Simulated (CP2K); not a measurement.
**NEXAFS of 2-fluoropyridine from linear-response TDDFT**

Where do the core excitations of 2-fluoropyridine lie (F K edge), and which settings decide that?

Program: CP2K 2026.2. Level of theory: linear-response TDDFT with core-valence separation, all-electron GAPW. Results are calculated unless marked as measured.

Most raw output is cut from this account.

### 1. Set-up

Bond lengths: F1–C2 1.341 Å, C2–C3 1.385 Å, C3–C4 1.391 Å, C4–C5 1.391 Å, C5–C6 1.387 Å, C2–N7 1.349 Å, C6–N7 1.350 Å, C3–H8 1.083 Å, C4–H9 1.086 Å, C5–H10 1.085 Å, C6–H11 1.087 Å. Angles: F1–C2–C3 118.4°, F1–C2–N7 117.5°, C3–C2–N7 124.1°, C2–C3–C4 118.3°, C2–C3–H8 120.1°, C4–C3–H8 121.7°, C3–C4–C5 119.1°, C3–C4–H9 120.4°, C5–C4–H9 120.5°, C4–C5–C6 118.3°, C4–C5–H10 121.1°, C6–C5–H10 120.6°, C5–C6–N7 123.9°, C5–C6–H11 121.0°.

### 2. Relaxing the start structure

The start structure is a rough guess, built from the bonding pattern.

File run.inp:

```
&GLOBAL
  PROJECT mol
  RUN_TYPE GEO_OPT
  PRINT_LEVEL LOW
  PREFERRED_DIAG_LIBRARY SCALAPACK
&END GLOBAL
&MOTION
  &GEO_OPT
    OPTIMIZER BFGS
    MAX_ITER 60
    MAX_FORCE 6.0E-4
    MAX_DR 6.0E-3
    RMS_DR 3.0E-3
  &END GEO_OPT
&END MOTION
&FORCE_EVAL
  &DFT
    BASIS_SET_FILE_NAME BASIS_MOLOPT_UZH
    POTENTIAL_FILE_NAME POTENTIAL_UZH
    CHARGE 0
    &MGRID
      CUTOFF 320
      REL_CUTOFF 40
    &END MGRID
    &SCF
      EPS_SCF 1.0E-6
      MAX_SCF 60
    &END SCF
    &XC
      &XC_FUNCTIONAL PBE
      &END XC_FUNCTIONAL
    &END XC
  &END DFT
  &SUBSYS
    &CELL
      ABC 12 12 12
      PERIODIC XYZ
    &END CELL
    &TOPOLOGY
      &CENTER_COORDINATES
      &END CENTER_COORDINATES
    &END TOPOLOGY
    &COORD
      F     2.627300   -0.873200   -0.080600
      C     1.328500   -0.542300   -0.045400
      C     0.992600    0.799500    0.021900
      C    -0.355500    1.139900    0.058200
      C    -1.309600    0.128100    0.026000
      C    -0.872600   -1.186600   -0.041600
      N     0.428000   -1.546300   -0.078200
      H     1.770200    1.552700    0.044900
      H    -0.658600    2.181600    0.111100
      H    -2.369600    0.356900    0.052800
      H    -1.580800   -2.010200   -0.069000
    &END COORD
    &KIND F
      BASIS_SET TZV2P-MOLOPT-PBE-GTH-q7
      POTENTIAL GTH-PBE-q7
    &END KIND
    &KIND C
      BASIS_SET TZV2P-MOLOPT-PBE-GTH-q4
      POTENTIAL GTH-PBE-q4
    &END KIND
    &KIND N
      BASIS_SET TZV2P-MOLOPT-PBE-GTH-q5
      POTENTIAL GTH-PBE-q5
    &END KIND
    &KIND H
      BASIS_SET TZV2P-MOLOPT-PBE-GTH-q1
      POTENTIAL GTH-PBE-q1
    &END KIND
  &END SUBSYS
&END FORCE_EVAL
```

Command:

```bash
> OMP_NUM_THREADS=2 cp2k.psmp -i run.inp -o run.out
```

Wall time 2.6 min (2 threads of Arm Neoverse V2, shared host); peak memory 0.99 GiB.

The optimisation converged. Bond lengths (Å): F1–C2 1.364, C2–C3 1.397, C2–N7 1.318, C3–C4 1.393, C4–C5 1.400, C5–C6 1.394, C6–N7 1.351, C–H 1.088 to 1.092.

### 3. F K edge, PBEh(45%), aug-cc-pVDZ

One atom of each bonding pattern is excited: F1 (bonded to C).

File run.inp:

```
&GLOBAL
  PROJECT mol
  RUN_TYPE ENERGY
  PRINT_LEVEL LOW
  PREFERRED_DIAG_LIBRARY SCALAPACK
&END GLOBAL
&FORCE_EVAL
  &DFT
    BASIS_SET_FILE_NAME EMSL_BASIS_SETS
    POTENTIAL_FILE_NAME POTENTIAL
    AUTO_BASIS RI_XAS MEDIUM
    CHARGE 0
    &MGRID
      CUTOFF 300
      REL_CUTOFF 50
      NGRIDS 5
    &END MGRID
    &QS
      METHOD GAPW
    &END QS
    &POISSON
      PERIODIC NONE
      PSOLVER WAVELET
    &END POISSON
    &SCF
      SCF_GUESS ATOMIC
      EPS_SCF 1.0E-07
      MAX_SCF 60
    &END SCF
    &XC
      &XC_FUNCTIONAL
        &HYB_GGA_XC_PBEH
          _BETA 0.45
        &END HYB_GGA_XC_PBEH
      &END XC_FUNCTIONAL
      &HF
        FRACTION 0.45
        &MEMORY
          MAX_MEMORY 6000
        &END MEMORY
      &END HF
    &END XC
    &XAS_TDP
      &DONOR_STATES
        DEFINE_EXCITED BY_INDEX
        ATOM_LIST 1
        STATE_TYPES 1s
        N_SEARCH 7
        LOCALIZE
      &END DONOR_STATES
      TAMM_DANCOFF T
      N_EXCITED 30
      GRID F 150 200
      &KERNEL
        RI_REGION 3
        &XC_FUNCTIONAL
          &HYB_GGA_XC_PBEH
            _BETA 0.45
          &END HYB_GGA_XC_PBEH
        &END XC_FUNCTIONAL
        &EXACT_EXCHANGE
          FRACTION 0.45
        &END EXACT_EXCHANGE
      &END KERNEL
    &END XAS_TDP
    &LOCALIZE
    &END LOCALIZE
  &END DFT
  &SUBSYS
    &CELL
      ABC 13 13 13
      PERIODIC NONE
    &END CELL
    &TOPOLOGY
      &CENTER_COORDINATES
      &END CENTER_COORDINATES
    &END TOPOLOGY
    &COORD
      F     2.617517   -0.902338   -0.071638
      C     1.301478   -0.546226   -0.041227
      C     0.997923    0.815540    0.024724
      C    -0.353735    1.149844    0.057892
      C    -1.310117    0.128113    0.024271
      C    -0.868725   -1.192526   -0.044762
      N     0.436515   -1.539598   -0.078674
      H     1.790726    1.560462    0.047050
      H    -0.656317    2.195574    0.108723
      H    -2.375280    0.351251    0.049996
      H    -1.579985   -2.020097   -0.076354
    &END COORD
    &KIND F
      BASIS_SET aug-cc-pVDZ
      POTENTIAL ALL
    &END KIND
    &KIND C
      BASIS_SET aug-cc-pVDZ
      POTENTIAL ALL
    &END KIND
    &KIND N
      BASIS_SET aug-cc-pVDZ
      POTENTIAL ALL
    &END KIND
    &KIND H
      BASIS_SET aug-cc-pVDZ
      POTENTIAL ALL
    &END KIND
  &END SUBSYS
&END FORCE_EVAL
```

Wall time 68 s (2 threads); peak memory 2 GiB; 2 min of CPU time.

197 basis functions. The leading line of an atom is its first one with 35 % of the strongest within 2.5 eV of its lowest line over the strength cut. The first lines with a strength over 0.0015, states within 0.01 eV together:

| atom | energy (eV) | states | strength, one atom |
| --- | --- | --- | --- |
| F1 (bonded to C) | 682.96 | 1 | 0.0075 |
|  | 684.02 | 1 | 0.0278 |
|  | 684.78 | 1 | 0.0051 |
|  | 685.52 | 1 | 0.0022 |
|  | 685.66 | 1 | 0.0038 |
|  | 686.19 | 1 | 0.0016 |
|  | 686.22 | 1 | 0.0027 |

On this uncorrected scale the thresholds (GW2X ionisation energy less its shift, from the run below) lie at F1 686.2 eV; lines above them are discretised continuum.

Broadened with Gaussians of full width 0.5 eV, alike atoms added (oscillator strength per eV; rows of zeros left out):

| E (eV) | sum |
| --- | --- |
| 682.50 | 0.001 |
| 682.75 | 0.009 |
| 683.00 | 0.014 |
| 683.25 | 0.006 |
| 683.50 | 0.004 |
| 683.75 | 0.024 |
| 684.00 | 0.052 |
| 684.25 | 0.030 |
| 684.50 | 0.008 |
| 684.75 | 0.010 |
| 685.00 | 0.006 |
| 685.25 | 0.004 |
| 685.50 | 0.009 |
| 685.75 | 0.010 |
| 686.00 | 0.009 |
| 686.25 | 0.011 |
| 686.50 | 0.006 |
| 686.75 | 0.004 |
| 687.00 | 0.005 |
| 687.25 | 0.008 |
| 687.50 | 0.005 |
| 687.75 | 0.003 |
| 688.00 | 0.002 |
| 688.25 | 0.002 |
| 688.50 | 0.002 |
| 688.75 | 0.001 |
| 689.00 | 0.003 |
| 689.25 | 0.004 |
| 689.50 | 0.005 |
| 689.75 | 0.005 |
| 690.00 | 0.009 |
| 690.25 | 0.016 |
| 690.50 | 0.013 |
| 690.75 | 0.011 |

### 4. GW2X correction, F K edge

Changed: GW2X switched on. The orbitals of the earlier run with this functional and basis are copied in, so most of the SCF is skipped.

Edit run.inp of step 3 so:

```diff
@@ -25,3 +25,3 @@
     &SCF
-      SCF_GUESS ATOMIC
+      SCF_GUESS RESTART
       EPS_SCF 1.0E-07
@@ -64,2 +64,4 @@
       &END KERNEL
+      &GW2X
+      &END GW2X
     &END XAS_TDP
```

It took 22 s on 2 threads; peak memory 2 GiB.

The closing ENERGY line (-345.578 Ha) differs from the SCF total energy (-347.207 Ha); it is printed after the GW2X step and isn't used here.

Against PBEh(45%) in aug-cc-pVDZ, the leading line moves by +6.23 eV, to 690.25 eV.

| atom | GW2X shift (eV) | core ionisation energy (eV) | leading line (eV) | term value (eV) |
| --- | --- | --- | --- | --- |
| F1 | 6.22 | 692.44 | 690.25 | 2.19 |

### 5. Another functional, F K edge

Changed: functional from PBEh(45%) to PBEh(60%).

Edit run.inp of step 3 so:

```diff
@@ -32,3 +32,3 @@
         &HYB_GGA_XC_PBEH
-          _BETA 0.45
+          _BETA 0.60
         &END HYB_GGA_XC_PBEH
@@ -36,3 +36,3 @@
       &HF
-        FRACTION 0.45
+        FRACTION 0.6
         &MEMORY
@@ -57,3 +57,3 @@
           &HYB_GGA_XC_PBEH
-            _BETA 0.45
+            _BETA 0.60
           &END HYB_GGA_XC_PBEH
@@ -61,3 +61,3 @@
         &EXACT_EXCHANGE
-          FRACTION 0.45
+          FRACTION 0.6
         &END EXACT_EXCHANGE
```

Elapsed: 68 s, on 2 threads; peak memory 2 GiB.

For F1 the rule picks another line of the list in the two runs, so no shift is given.

### 6. GW2X on another functional, F K edge

Changed: functional from PBEh(45%) to PBEh(60%) and GW2X switched on. The orbitals of the earlier run with this functional and basis are copied in, so most of the SCF is skipped.

Edit run.inp of step 3 so:

```diff
@@ -25,3 +25,3 @@
     &SCF
-      SCF_GUESS ATOMIC
+      SCF_GUESS RESTART
       EPS_SCF 1.0E-07
@@ -32,3 +32,3 @@
         &HYB_GGA_XC_PBEH
-          _BETA 0.45
+          _BETA 0.60
         &END HYB_GGA_XC_PBEH
@@ -36,3 +36,3 @@
       &HF
-        FRACTION 0.45
+        FRACTION 0.6
         &MEMORY
@@ -57,3 +57,3 @@
           &HYB_GGA_XC_PBEH
-            _BETA 0.45
+            _BETA 0.60
           &END HYB_GGA_XC_PBEH
@@ -61,5 +61,7 @@
         &EXACT_EXCHANGE
-          FRACTION 0.45
+          FRACTION 0.6
         &END EXACT_EXCHANGE
       &END KERNEL
+      &GW2X
+      &END GW2X
     &END XAS_TDP
```

Elapsed: 22 s, on 2 threads; peak memory 2.1 GiB.

The closing ENERGY line (-345.586 Ha) differs from the SCF total energy (-347.223 Ha); it is printed after the GW2X step and isn't used here.

For F1 the rule picks another line of the list in the two runs, so no shift is given.

| atom | GW2X shift (eV) | core ionisation energy (eV) | leading line (eV) | term value (eV) |
| --- | --- | --- | --- | --- |
| F1 | -2.11 | 692.45 | 688.43 | 4.02 |

### 7. Another basis, F K edge

Changed: basis from aug-cc-pVDZ to pc-1.

Edit run.inp of step 3 so:

```diff
@@ -91,3 +91,3 @@
     &KIND F
-      BASIS_SET aug-cc-pVDZ
+      BASIS_SET pc-1
       POTENTIAL ALL
@@ -95,3 +95,3 @@
     &KIND C
-      BASIS_SET aug-cc-pVDZ
+      BASIS_SET pc-1
       POTENTIAL ALL
@@ -99,3 +99,3 @@
     &KIND N
-      BASIS_SET aug-cc-pVDZ
+      BASIS_SET pc-1
       POTENTIAL ALL
@@ -103,3 +103,3 @@
     &KIND H
-      BASIS_SET aug-cc-pVDZ
+      BASIS_SET pc-1
       POTENTIAL ALL
```

It took 36 s on 2 threads; peak memory 1.2 GiB.

Against PBEh(45%) in aug-cc-pVDZ, the leading line moves by -0.77 eV, to 683.25 eV; the strength of F1's goes from 0.0278 to 0.0400. The next line of F1 over the strength cut lies 6.05 eV higher, against 0.76.

| atom | energy (eV) | states | strength, one atom |
| --- | --- | --- | --- |
| F1 (bonded to C) | 681.94 | 1 | 0.0080 |
|  | 683.25 | 1 | 0.0400 |
|  | 689.30 | 1 | 0.0039 |
|  | 689.79 | 1 | 0.0068 |

### 8. Full TDDFT, F K edge

Changed: the Tamm–Dancoff approximation dropped. The orbitals of the earlier run with this functional and basis are copied in, so most of the SCF is skipped.

Edit run.inp of step 3 so:

```diff
@@ -25,3 +25,3 @@
     &SCF
-      SCF_GUESS ATOMIC
+      SCF_GUESS RESTART
       EPS_SCF 1.0E-07
@@ -50,3 +50,3 @@
       &END DONOR_STATES
-      TAMM_DANCOFF T
+      TAMM_DANCOFF F
       N_EXCITED 30
```

It took 21 s on 2 threads; peak memory 2 GiB.

Against PBEh(45%) in aug-cc-pVDZ, the leading lines stay where they were.

### 9. Scalar relativity, F K edge

Changed: relativity from none to ZORA.

Edit run.inp of step 3 so:

```diff
@@ -29,2 +29,7 @@
     &END SCF
+    &RELATIVISTIC
+      METHOD ZORA
+      ZORA_TYPE MP
+      TRANSFORMATION ATOM
+    &END RELATIVISTIC
     &XC
```

It took 70 s on 2 threads; peak memory 2 GiB; 2 min of CPU time.

Against PBEh(45%) in aug-cc-pVDZ, the leading line moves by +1.53 eV, to 685.55 eV.

### 10. The F K edge level by level

| level | exact exchange (%) | F1 (eV) |
| --- | --- | --- |
| PBEh(45%) | 45 | 684.02* |
| PBEh(60%) | 60 | 690.55 |
| PBEh(45%) + GW2X | 45 | 690.25* |
| PBEh(60%) + GW2X | 60 | 688.43 |

Leading lines; a star marks one with a weaker line over the strength cut below it.

### 11. Summary of results

| Quantity | Value |
| --- | --- |
| F 1s ionisation energy, PBEh(45%) + GW2X | F1 692.44 eV |
| F K edge, leading lines, PBEh(45%) + GW2X | F1 690.25 eV |

What this shows: ZORA raises the F K line by 1.53 eV in this basis. Lines are vertical, at one geometry, with no vibrational structure. GW2X ionisation energies and lines can be off by 1 to 2 eV either way, and a good line position may hide errors that cancel. These values hold no scalar relativity, about 0.7 eV for F 1s. Rydberg lines, and the discretised continuum above threshold, depend on the basis and the box.

[Logs are printed without paths, hosts, clocks, repeated set-up lines and the standing remarks that a program may print on its own settings, such as how far it seeks lower states.]

[Hosts, paths, dates, database ids (printed as entryN), source tags and the programs' standing remarks are cut or masked in the printed files.]
